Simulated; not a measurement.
# GaN monolayer under biaxial strain in the plane of the sheet

Wanted: the shifts of the zone-centre modes of GaN monolayer with strain.

Calculated with an electronic-structure code; DFT PBE, scalar-relativistic, plane waves, PAW; PAW set soft_1.

### Step 1. The structure

The cell holds 2 atoms: 1 Ga and 1 N. Its edges and angles: a = 3.250 Å, b = 3.250 Å, c = 23.800 Å, α = 90.0°, β = 90.0°, γ = 120.0°. Vacuum lies along c. The height across the vacuum is the one that the program set for its solve, not the one typed.

### Step 2. Relaxation

The cell and atoms are relaxed, since residual forces and stress would shift the frequencies. The program lengthens the typed cell of 20.0 Å along the normal to 23.8 Å, as its cut-off of the electrostatics needs, and moves no atom.

The input, input.yaml:

```yaml
crystal:
  lattice:
    - [3.25, 0.0, 0.0]
    - [-1.625, 2.81458, 0.0]
    - [0.0, 0.0, 20.0]
  atoms:
    - { symbol: Ga, position: [0.333333, 0.666667, 0.5] }
    - { symbol: "N", position: [0.666667, 0.333333, 0.5] }
  periodic: [true, true, false]
kpoints:
  mp_grid: { grid: [9, 9, 1] }
hamiltonian:
  xc: pbe
  pseudopotentials: { kind: paw, paw: { folder: soft_1 } }
scf:
  occupations: { method: gaussian, width: 0.02 }
output:
  forces: true
  stress: true
  eigenvalues: true
  write_density: true
  write_potential: true
  elf: true
  volumetric_format: npy
relax:
  adjacent_minimum: "off"
  f_tol: 0.005
  max_steps: 80
  cell: { stress_2d_tol: 0.02 }
```

Launch:

```console
dft run input.yaml --threads 4 --pin off --max-ram 16384MiB --backend cpu --events-out ev --progress --plain --runs-dir out
```

Numbers of over 12 decimals in the logs are rounded to 6 here.

What it wrote:

```text
Warning: crystal.periodic: the lattice vector that does not repeat stood 0.000° off the slab's normal, 20.000 Å along it as the deck builds it. The run solves the slab on a vector along the normal, 23.800 Å long, with every atom where it was (on the deck's vector they left 20.00 Å outside them, and the widest stretch free of ions among them is 0.00 Å). A fractional position that the run reports is one of the run's ce [...]
Warning: the atoms were moved onto the symmetric positions of the space group found under crystal.symmetry.tolerance 1.0e-5 (fractional; no operation is sought that the atoms, as they stand in a round, miss by more than twice it, and no atom is moved by as much as it), and the run uses the moved positions. Before a round's move an operation carried an atom to 3.25e-6 Å from where it should land, the largest such dist [...]
crystal.periodic: the lattice vector that does not repeat stood 0.000° off the slab's normal, 20.000 Å along it as the deck builds it. The run solves the slab on a vector along the normal, 23.800 Å long, with every atom where it was (on the deck's vector they left 20.00 Å outside them, and the widest stretch free of ions among them is 0.00 Å). A fractional position that the run reports is one of the run's cell, which [...]
Engine: dft, x86_64-unknown-linux-gnu
Pseudopotentials: kind: paw
Pseudopotential: Ga, paw, valence charge 13, recommended cutoff 420 eV (normal), soft_1/Ga.paw
Pseudopotential: N, paw, valence charge 5, recommended cutoff 420 eV (normal), soft_1/N.paw
Functional definition: PBE
  parameter kappa = 0.804
  parameter beta = 0.066725
  exchange = pbe_x(kappa = kappa, mu = beta*pi^2/3)
  correlation = pbe_c(beta = beta)
Crystal: 2 atoms, lattice volume = 217.708 Å³
Basis set: ecut = 420 eV, 4279 PW (Γ), exchange–correlation on 48×48×320 points (8 copies of the dense FFT grid, shifted against one another)
Bands: 13, of which v1, the nominal top of the filled ones, is band 9 counted from 1 (8 counted from 0)
Symmetry: 12 space group operations
Space group: P-6m2 (ITA 187), of the structure as read, at distance tolerance 6.0e-5 Å
k-points: 12 of 81 (time reversal used)
Non-local potential: Ga, projectors of the file, l = 0: 2, l = 1: 2, l = 2: 3, l = 3: 1
Non-local potential: N, projectors of the file, l = 0: 2, l = 1: 2, l = 2: 1
PAW form: soft (Blöchl's): semilocal exchange-correlation on the pseudo side does not see the compensation charge
PAW one-centre angular grid: Ga, 590 points (default); XC on 64 Gauss nodes
PAW one-centre angular grid: N, 110 points (default); XC on 64 Gauss nodes
Initial density: superposition of atomic densities (neutral atoms: chi_scale 0, normalization atom)
Initial wavefunctions: pseudopotential atomic-orbital guess
Functional: x = pbe(κ = 0.804, μ = 0.219515), c = pbe(β = 0.066725)
SCF iter   1: F=—  HF=-4169.934122 eV  |F-HF|=—  |Δ(HF+E_count)|=         —  Δρ=5.94e-2  dr2=1.00e1  ethr=3.10e-3  ⟨swp⟩=8.4  Hψ=1268  notcnv=0
preconditioner: auto → none  [insulator: Δε(μ)=4.047 eV  Ē_g=16.739 eV  σ=0.020 eV  W_gap=1.00  n_scr=12 (ndim 8)  ℏωp=10.7 eV  f_vac=0.789  D(μ)=0.00/eV (n_scr^D=0)  ε∞_Penn≈1.4]
SCF iter   2: F=—  HF=-4168.295402 eV  |F-HF|=—  |Δ(HF+E_count)|=    1.64e0  Δρ=4.73e-2  dr2=4.37e0  ethr=3.10e-3  ⟨swp⟩=4.2  Hψ=523  notcnv=0
SCF iter   3: F=—  HF=-4167.213937 eV  |F-HF|=—  |Δ(HF+E_count)|=    1.08e0  Δρ=9.58e-3  dr2=1.20e-1  ethr=3.10e-3  ⟨swp⟩=3.1  Hψ=457  notcnv=0
SCF iter   4: F=—  HF=-4167.213664 eV  |F-HF|=—  |Δ(HF+E_count)|=   2.73e-4  Δρ=3.79e-3  dr2=2.98e-2  ethr=6.68e-4  ⟨swp⟩=4.9  Hψ=411  notcnv=0
SCF iter   5: F=—  HF=-4167.198934 eV  |F-HF|=—  |Δ(HF+E_count)|=   1.47e-2  Δρ=1.34e-3  dr2=5.47e-3  ethr=1.66e-4  ⟨swp⟩=2.9  Hψ=367  notcnv=0
SCF iter   6: F=—  HF=-4167.197567 eV  |F-HF|=—  |Δ(HF+E_count)|=   1.37e-3  Δρ=6.94e-4  dr2=1.23e-3  ethr=3.04e-5  ⟨swp⟩=3.2  Hψ=256  notcnv=0
SCF iter   7: F=—  HF=-4167.197201 eV  |F-HF|=—  |Δ(HF+E_count)|=   3.66e-4  Δρ=8.90e-5  dr2=1.60e-5  ethr=6.81e-6  ⟨swp⟩=3.3  Hψ=315  notcnv=0
SCF iter   8: F=—  HF=-4167.197179 eV  |F-HF|=—  |Δ(HF+E_count)|=   2.16e-5  Δρ=1.40e-5  dr2=2.37e-7  ethr=8.91e-8  ⟨swp⟩=2.8  Hψ=286  notcnv=0
SCF iter   9: F=-4167.197179 eV  HF=-4167.197179 eV  |F-HF|=7.12e-8  |Δ(HF+E_count)|=   1.11e-7  Δρ=6.89e-6  dr2=5.49e-8  ethr=5.56e-10  ⟨swp⟩=14.4  Hψ=1685  notcnv=0
SCF 1 converged in 9 iterations: F = -4167.197179 eV  dr2 = 5.49e-8
  greatest PAW one-centre occupation: 0.996 electrons in one spin orbital (limit 2), on the Ga atom at site 0 (counted from 0), in its partial waves of l = 2
relax step   1: F+E_penalty+E_count = -4167.19717898 eV  Δ(F+E_penalty+E_count) = +0.000e0 eV  max|allowed force component| = 8.327e-17 eV/Å  Δτ_max = 0.0000 Å  P = -2.150 N/m  Ω = 217.708 Å³  fix = [c, alpha, beta]  reactions: c -0.000 N/m  (9 SCF iters, dr2 threshold 1.00e-7 eV, accepted)
Crystal: 2 atoms, lattice volume = 215.182 Å³
Basis set: ecut = 420 eV, 4255 PW (Γ), exchange–correlation on 48×48×320 points (8 copies of the dense FFT grid, shifted against one another)
Initial density: handed on by an earlier stage of this run
Initial wavefunctions: those handed on with the density
iter 1 solved again at ethr=2.49e-5 eV; its pass at ethr=3.10e-3 eV (dr2=4.49e-3 eV) is discarded
SCF iter   1: F=—  HF=-4167.209674 eV  |F-HF|=—  |Δ(HF+E_count)|=         —  Δρ=1.28e-3  dr2=4.58e-3  ethr=2.49e-5  ⟨swp⟩=1.7  Hψ=1050  notcnv=0
preconditioner: auto → none  [insulator: Δε(μ)=2.082 eV  Ē_g=16.039 eV  σ=0.020 eV  W_gap=1.00  n_scr=12 (ndim 8)  ℏωp=10.7 eV  f_vac=0.817  D(μ)=0.00/eV (n_scr^D=0)  ε∞_Penn≈1.4]
SCF iter   2: F=—  HF=-4167.209034 eV  |F-HF|=—  |Δ(HF+E_count)|=   6.40e-4  Δρ=1.03e-3  dr2=2.18e-3  ethr=2.49e-5  ⟨swp⟩=3.3  Hψ=349  notcnv=0
SCF iter   3: F=—  HF=-4167.208505 eV  |F-HF|=—  |Δ(HF+E_count)|=   5.29e-4  Δρ=1.67e-4  dr2=3.09e-5  ethr=1.21e-5  ⟨swp⟩=2.8  Hψ=257  notcnv=0
SCF iter   4: F=—  HF=-4167.208481 eV  |F-HF|=—  |Δ(HF+E_count)|=   2.39e-5  Δρ=4.42e-5  dr2=2.29e-6  ethr=1.72e-7  ⟨swp⟩=2.8  Hψ=315  notcnv=0
iter 5 did not close the SCF: its close was put off until two iterations running show no level that it waits for move by more than its bar (scf_convergence_deferred on its scf_iter line)
SCF iter   5: F=-4167.208480 eV  HF=-4167.208480 eV  |F-HF|=4.91e-8  |Δ(HF+E_count)|=   6.79e-7  Δρ=9.36e-6  dr2=1.09e-7  ethr=1.11e-9  ⟨swp⟩=15.5  Hψ=1747  notcnv=0
SCF iter   6: F=-4167.208480 eV  HF=-4167.208480 eV  |F-HF|=1.24e-8  |Δ(HF+E_count)|=   8.36e-8  Δρ=2.64e-6  dr2=1.61e-8  ethr=6.06e-10  ⟨swp⟩=8.7  Hψ=1208  notcnv=0
SCF 2 converged in 6 iterations: F = -4167.208480 eV  dr2 = 1.61e-8
relax step   2: F+E_penalty+E_count = -4167.20848033 eV  Δ(F+E_penalty+E_count) = -1.130e-2 eV  max|allowed force component| = 6.476e-17 eV/Å  Δτ_max = 0.0000 Å  P = -1.107 N/m  Ω = 215.182 Å³  energy of the carried Pulay correction = +4.711e-4 eV  fix = [c, alpha, beta]  reactions: c -0.000 N/m  (6 SCF iters, dr2 threshold 2.00e-7 eV, accepted)
Crystal: 2 atoms, lattice volume = 212.550 Å³
Basis set: ecut = 420 eV, 4207 PW (Γ), exchange–correlation on 48×48×320 points (8 copies of the dense FFT grid, shifted against one another)
iter 1 solved again at ethr=2.85e-5 eV; its pass at ethr=3.10e-3 eV (dr2=5.12e-3 eV) is discarded
SCF iter   1: F=—  HF=-4167.213961 eV  |F-HF|=—  |Δ(HF+E_count)|=         —  Δρ=1.37e-3  dr2=5.15e-3  ethr=2.85e-5  ⟨swp⟩=1.5  Hψ=1049  notcnv=0
preconditioner: auto → none  [insulator: Δε(μ)=2.197 eV  Ē_g=16.089 eV  σ=0.020 eV  W_gap=1.00  n_scr=12 (ndim 8)  ℏωp=10.8 eV  f_vac=0.817  D(μ)=0.00/eV (n_scr^D=0)  ε∞_Penn≈1.5]
SCF iter   2: F=—  HF=-4167.213203 eV  |F-HF|=—  |Δ(HF+E_count)|=   7.58e-4  Δρ=1.08e-3  dr2=2.35e-3  ethr=2.85e-5  ⟨swp⟩=3.2  Hψ=358  notcnv=0
SCF iter   3: F=—  HF=-4167.212623 eV  |F-HF|=—  |Δ(HF+E_count)|=   5.80e-4  Δρ=1.80e-4  dr2=3.44e-5  ethr=1.30e-5  ⟨swp⟩=2.6  Hψ=248  notcnv=0
SCF iter   4: F=—  HF=-4167.212610 eV  |F-HF|=—  |Δ(HF+E_count)|=   1.33e-5  Δρ=3.60e-5  dr2=1.41e-6  ethr=1.91e-7  ⟨swp⟩=2.8  Hψ=311  notcnv=0
SCF iter   5: F=-4167.212610 eV  HF=-4167.212609 eV  |F-HF|=6.07e-8  |Δ(HF+E_count)|=   2.78e-7  Δρ=8.94e-6  dr2=9.19e-8  ethr=1.11e-9  ⟨swp⟩=15.5  Hψ=1718  notcnv=0
SCF 3 converged in 5 iterations: F = -4167.212610 eV  dr2 = 9.19e-8
  Residual-converged pass: ⟨swp⟩=1.1  Hψ=205  notcnv=0  max |occ|·‖R‖ = 7.0e-9 eV (tolerance 1.0e-8 eV)  dr2=9.19e-8  dr2_onsite=3.01e-8  max |Δocc| = 0.0e0
relax step   3: F+E_penalty+E_count = -4167.21260952 eV  Δ(F+E_penalty+E_count) = -4.129e-3 eV  max|allowed force component| = 8.327e-17 eV/Å  Δτ_max = 0.0000 Å  P = +0.071 N/m  Ω = 212.550 Å³  energy of the carried Pulay correction = +9.678e-4 eV  fix = [c, alpha, beta]  reactions: c +0.000 N/m  (5 SCF iters, dr2 threshold 2.00e-7 eV, accepted)
[...]
relax step   4: F+E_penalty+E_count = -4167.21259522 eV  Δ(F+E_penalty+E_count) = +1.431e-5 eV  max|allowed force component| = 4.626e-17 eV/Å  Δτ_max = 0.0000 Å  P = +0.001 N/m  Ω = 212.698 Å³  energy of the carried Pulay correction = +9.397e-4 eV  fix = [c, alpha, beta]  reactions: c +0.000 N/m  (4 SCF iters, dr2 threshold 1.25e-8 eV, accepted)
Initial wavefunctions: pseudopotential atomic-orbital guess (no wavefunctions were taken with the density)
iter 1 solved again at ethr=7.37e-8 eV; its pass at ethr=3.10e-3 eV (dr2=1.33e-5 eV) is discarded
SCF iter   1: F=—  HF=-4167.211833 eV  |F-HF|=—  |Δ(HF+E_count)|=         —  Δρ=2.86e-5  dr2=2.72e-7  ethr=7.37e-8  ⟨swp⟩=5.2  Hψ=1838  notcnv=0
preconditioner: auto → none  [insulator: Δε(μ)=2.154 eV  Ē_g=16.044 eV  σ=0.020 eV  W_gap=1.00  n_scr=12 (ndim 8)  ℏωp=10.8 eV  f_vac=0.818  D(μ)=0.00/eV (n_scr^D=0)  ε∞_Penn≈1.5]
SCF iter   2: F=—  HF=-4167.211814 eV  |F-HF|=—  |Δ(HF+E_count)|=   1.96e-5  Δρ=1.68e-5  dr2=1.71e-7  ethr=1.51e-9  ⟨swp⟩=2.7  Hψ=280  notcnv=0
SCF iter   3: F=—  HF=-4167.211814 eV  |F-HF|=—  |Δ(HF+E_count)|=   2.37e-7  Δρ=8.27e-6  dr2=1.38e-7  ethr=9.52e-10  ⟨swp⟩=2.8  Hψ=285  notcnv=0
SCF iter   4: F=—  HF=-4167.211814 eV  |F-HF|=—  |Δ(HF+E_count)|=   3.52e-8  Δρ=1.35e-6  dr2=2.31e-9  ethr=7.65e-10  ⟨swp⟩=2.8  Hψ=278  notcnv=0
SCF iter   5: F=—  HF=-4167.211814 eV  |F-HF|=—  |Δ(HF+E_count)|=  3.91e-11  Δρ=4.62e-7  dr2=1.54e-10  ethr=1.28e-11  ⟨swp⟩=3.1  Hψ=300  notcnv=0
SCF iter   6: F=—  HF=-4167.211814 eV  |F-HF|=—  |Δ(HF+E_count)|=  2.06e-10  Δρ=9.75e-8  dr2=8.65e-12  ethr=1.00e-12  ⟨swp⟩=3.0  Hψ=308  notcnv=0
SCF iter   7: F=-4167.211814 eV  HF=-4167.211814 eV  |F-HF|=1.82e-12  |Δ(HF+E_count)|=  2.73e-12  Δρ=6.04e-9  dr2=3.78e-14  ethr=1.00e-12  ⟨swp⟩=8.8  Hψ=975  notcnv=0
SCF 5 converged in 7 iterations: F = -4167.211814 eV  dr2 = 3.78e-14
relax step   5: F+E_penalty+E_count = -4167.21181397 eV  Δ(F+E_penalty+E_count) = +7.813e-4 eV  max|allowed force component| = 4.163e-17 eV/Å  Δτ_max = 0.0000 Å  P = -0.016 N/m  Ω = 212.698 Å³  fix = [c, alpha, beta]  reactions: c -0.000 N/m  stress off target by 1.63e-2 N/m on what of the cell is left free  SCF on the basis re-selected at this cell (its energy is not comparable with the rows above)  (7 SCF iters)
basis re-selected at this cell: Δ(F+E_penalty+E_count) = +7.813e-4 eV, ΔP = -0.017 N/m vs the last step (what re-selecting the basis moved, of the pressure what is left beyond the Pulay correction that the steps carried, after the strain that the cell walked since its last selection, with what the two solves' SCF thresholds leave and, on support functions, any second-order correction that the steps lacked; it is no m [...]
WARN: The output density's exchange-correlation potential varies sharply where the density is thin. Do not read a vacuum level from v_tot or v_xc, or from such a field of the output density. On a cell that repeats whose density bears no net charge and no dipole along the vacuum's axis use v_es (v_loc + v_h of the components); under efield.dipole_correction with no amplitude use v_es + v_field, which holds any externa [...]
SCF converged after 7 iterations
Free energy (F): -4167.211814 eV
Harris-Foulkes:  -4167.211814 eV  (|F-HF|=1.82e-12)
Internal energy: -4167.211814 eV  (E = F + TS)
E sigma→0 (E₀):  -4167.211814 eV
Fermi energy:    -4.216990 eV
--- Per-component energies (eV) ---
  E_band       = -269.330848
  E_kinetic    = 238.250305
  E_local      = -19275.599194  (includes V_loc(G=0)·N_el)
  E_nonlocal   = -55.985969
  E_hartree    = 9692.652846
  E_xc         = -121.204804
  E_vxc        = -129.223971  (∫ρ·V_xc dr)
  E_paw        = -2122.311914  (= ΣΔE_a)
  E_vpaw       = -432.078361  (= ΣTr[D̂ρ^β])
  E_aug_tail   = 0.000660  (compensation charges beyond the density's cutoff)
  E_ewald      = 7476.986255
  E_smearing   = -0.000000  (= −TS)
  E_closure    = -0.000000  (closes the sum)
  Σ components = -4167.211814   (vs F -4167.211814, Δ=0.00e0)
--- Forces (eV/Å), atoms counted from 1 ---
  atom   1  Ga     0.00000000     0.00000000     0.00000000
  atom   2  N      0.00000000     0.00000000     0.00000000
  max |Σ_I F_I| component: 1.39e-16 eV/Å
--- 2D stress c σ (N/m, compression-positive) ---
       -0.016299       0.000000       0.000000
       -0.000000      -0.016299       0.000000
        0.000000       0.000000       0.000000
  P = ½ c Tr σ = -0.0163 N/m
--- Band table (eV; the first three rows and the last of 12) ---
  k-point 0: bands = [... 5 lower, -17.7573, -7.8611, -5.5931, -5.5931, -3.1400, -0.5276 (-0.5305°), -0.1467, 0.5901]
  k-point 1: bands = [... 5 lower, -17.6900, -7.6679, -6.5993, -5.8371, -2.4227, -0.3627 (-0.3647°), 0.1566, 0.7865]
  k-point 2: bands = [... 5 lower, -17.4708, -8.3587, -7.1258, -6.4022, -1.3760, -0.0093 (-0.0096°), 0.9264, 1.3383]
  k-point 11: bands = [... 5 lower, -16.2249, -10.8422, -9.5336, -5.2941, -0.2264, 2.0853, 3.5789, 4.0451]
  ° read free of the cell's end (the report's vacuum.weakly_bound_levels)
--- Relaxed structure (4 steps of the walk, 4 accepted, 1 SCFs on fresh bases) ---
  F+E_penalty+E_count = -4167.21181397 eV   max|allowed force component| = 4.163e-17 eV/Å   (the final SCF, on the basis selected at the relaxed cell)
  cell:  # Å, volume = 212.6983 Å³
    - [3.212389, 0.0, 0.0]
    - [-1.606195, 2.782011, 0.0]
    - [0.0, 0.0, 23.8]
  atoms:
    - { symbol: Ga, position: [0.333333, 0.666667, 0.420168] }
    - { symbol: N, position: [0.666667, 0.333333, 0.420168] }
```

It took 3 s on 4 threads of AMD EPYC 9R45, shared host; peak memory 0.53 GiB; 9.8 s of CPU time.

Relaxation path:

```csv
step,energy less that of the first step (eV),largest force component (eV/Å),volume (Å³)
1,0.0000,0.0000,217.71
2,-0.0113,0.0000,215.18
3,-0.0154,0.0000,212.55
4,-0.0154,0.0000,212.70
5*,-0.0146,0.0000,212.70
```

Relaxation steps marked * repeat the geometry before them on a plane-wave basis chosen anew for their cell, so energy and pressure can jump there.

The run keeps the 12 symmetry operations that it works with, so distortions that break them were not tested.

```csv
cell as run,before,after,change
a (Å),3.250,3.212,-1.2 %
b (Å),3.250,3.212,-1.2 %
```

Final coordinates:

```xyz
2
Lattice="3.2124 0.0000 0.0000 -1.6062 2.7820 0.0000 0.0000 0.0000 23.8000" Properties=species:S:1:pos:R:3
Ga    0.0000    1.8547   10.0000
N     1.6062    0.9273   10.0000
```

This step gave:

```
gap on the k-mesh : 2.154 eV
area per atom     : 4.468 Å²
```

ELF in the ab plane at fractional z = 0.420, with atoms of Ga and N within 0.2 Å of it. It is the smooth field of the valence electrons, not physical close to the nuclei.

Values, 14 rows by 14 columns, each cell a mean:
```
0.05 0.08 0.14 0.21 0.26 0.27 0.26 0.26 0.27 0.26 0.20 0.14 0.08 0.05
0.11 0.14 0.19 0.21 0.18 0.13 0.11 0.14 0.20 0.22 0.18 0.14 0.11 0.10
0.21 0.20 0.21 0.16 0.07 0.03 0.03 0.07 0.17 0.23 0.21 0.23 0.23 0.23
0.31 0.24 0.18 0.07 0.05 0.07 0.02 0.07 0.19 0.26 0.35 0.42 0.44 0.42
0.39 0.25 0.12 0.03 0.10 0.15 0.03 0.13 0.27 0.42 0.61 0.65 0.65 0.61
0.45 0.24 0.09 0.03 0.01 0.03 0.11 0.27 0.49 0.72 0.76 0.75 0.77 0.72
0.46 0.24 0.12 0.06 0.07 0.13 0.27 0.51 0.74 0.76 0.68 0.70 0.79 0.77
0.45 0.26 0.18 0.15 0.18 0.28 0.50 0.74 0.76 0.51 0.37 0.57 0.79 0.77
0.40 0.26 0.22 0.22 0.26 0.44 0.71 0.77 0.51 0.14 0.16 0.53 0.78 0.73
0.33 0.21 0.19 0.22 0.37 0.64 0.76 0.65 0.30 0.11 0.33 0.66 0.76 0.62
0.22 0.14 0.15 0.24 0.46 0.68 0.75 0.66 0.50 0.49 0.66 0.73 0.65 0.45
0.11 0.09 0.12 0.26 0.48 0.69 0.77 0.78 0.76 0.77 0.75 0.65 0.47 0.26
0.05 0.05 0.11 0.25 0.47 0.65 0.74 0.78 0.78 0.73 0.63 0.46 0.26 0.11
0.03 0.05 0.12 0.24 0.37 0.46 0.53 0.55 0.53 0.46 0.37 0.25 0.12 0.05
```
Columns run along a (3.2 Å), rows up along b (3.2 Å). Atoms in or near the plane, at fractional coordinates: Ga at (0.33, 0.67), N at (0.67, 0.33).

Electrostatic potential energy in the ab plane at fractional z = 0.420, with atoms of Ga and N within 0.2 Å of it. With pseudopotentials it is smooth inside the atoms' cores, unlike the true potential.

Values in eV, 14 rows by 14 columns, each cell a mean:
```
 -2  -3  -5  -9 -13 -13 -10 -11 -14 -13  -8  -5  -3  -2
 -3  -5 -10 -13  -7   5   8   2  -9 -15  -9  -5  -3  -2
 -5  -9 -13  -3  16  30  28  13  -5 -14  -8  -4  -3  -3
 -7 -13  -6  16  35  40  35  15  -7 -13  -7  -4  -3  -4
-11 -11   6  32  40  40  30   5 -12 -11  -6  -5  -5  -6
-14  -8  12  32  37  31  10  -9 -14 -12 -17 -19 -15 -10
-15  -9   6  18  18   5  -8 -14 -18 -30 -38 -37 -28 -16
-14 -13  -6  -2  -5 -11 -14 -19 -34 -50 -53 -48 -33 -17
-12 -14 -14 -14 -13 -12 -14 -30 -50 -56 -57 -49 -29 -12
 -7  -9 -10  -9  -7  -7 -19 -40 -55 -56 -53 -38 -17  -7
 -4  -5  -5  -4  -4  -7 -22 -40 -51 -51 -38 -20  -7  -4
 -3  -3  -3  -3  -3  -7 -18 -31 -36 -31 -18  -7  -3  -3
 -2  -2  -2  -3  -4  -7 -12 -18 -19 -13  -7  -4  -3  -2
 -2  -2  -3  -4  -6 -11 -14 -15 -14 -10  -6  -4  -3  -2
```
Columns run along a (3.2 Å; values clipped at the 3rd and 97th percentile), rows up along b (3.2 Å). Atoms in or near the plane, at fractional coordinates: Ga at (0.33, 0.67), N at (0.67, 0.33).

Valence density in the ab plane at fractional z = 0.420, with atoms of Ga and N within 0.2 Å of it. It is the smooth field of the valence electrons, not physical close to the nuclei.

Values in e/Å³, 14 rows by 14 columns, each cell a mean:
```
 0  0  0  0  1  1  1  1  1  0  0  0  0  0
 0  0  0  1  1  3  4  2  1  0  0  0  0  0
 0  0  1  2  6 14 12  5  1  0  0  0  0  0
 0  0  1  6 23 35 20  6  1  0  0  0  0  0
 1  1  3 15 39 38 15  3  1  1  1  1  1  1
 1  1  5 15 24 15  4  1  1  1  1  1  1  1
 1  1  3  6  7  3  1  1  1  2  2  2  2  1
 1  1  1  2  1  1  1  1  2  3  3  3  2  1
 1  1  1  1  1  1  1  2  3  3  3  3  2  1
 0  0  0  0  0  1  1  2  3  3  3  2  1  1
 0  0  0  0  0  1  1  2  3  3  2  1  1  0
 0  0  0  0  0  1  1  2  2  2  1  1  0  0
 0  0  0  0  0  1  1  1  1  1  1  0  0  0
 0  0  0  0  0  1  1  1  1  1  0  0  0  0
```
Columns run along a (3.2 Å), rows up along b (3.2 Å). Atoms in or near the plane, at fractional coordinates: Ga at (0.33, 0.67), N at (0.67, 0.33).

(Part 1 of 2 ends here.)

[Logs are printed without paths, hosts, clocks, repeated set-up lines and the standing remarks that a program may print on its own settings, such as how far it seeks lower states.]

[Hosts, paths, dates, database ids (printed as entryN), source tags and the programs' standing remarks are cut or masked in the printed files.]
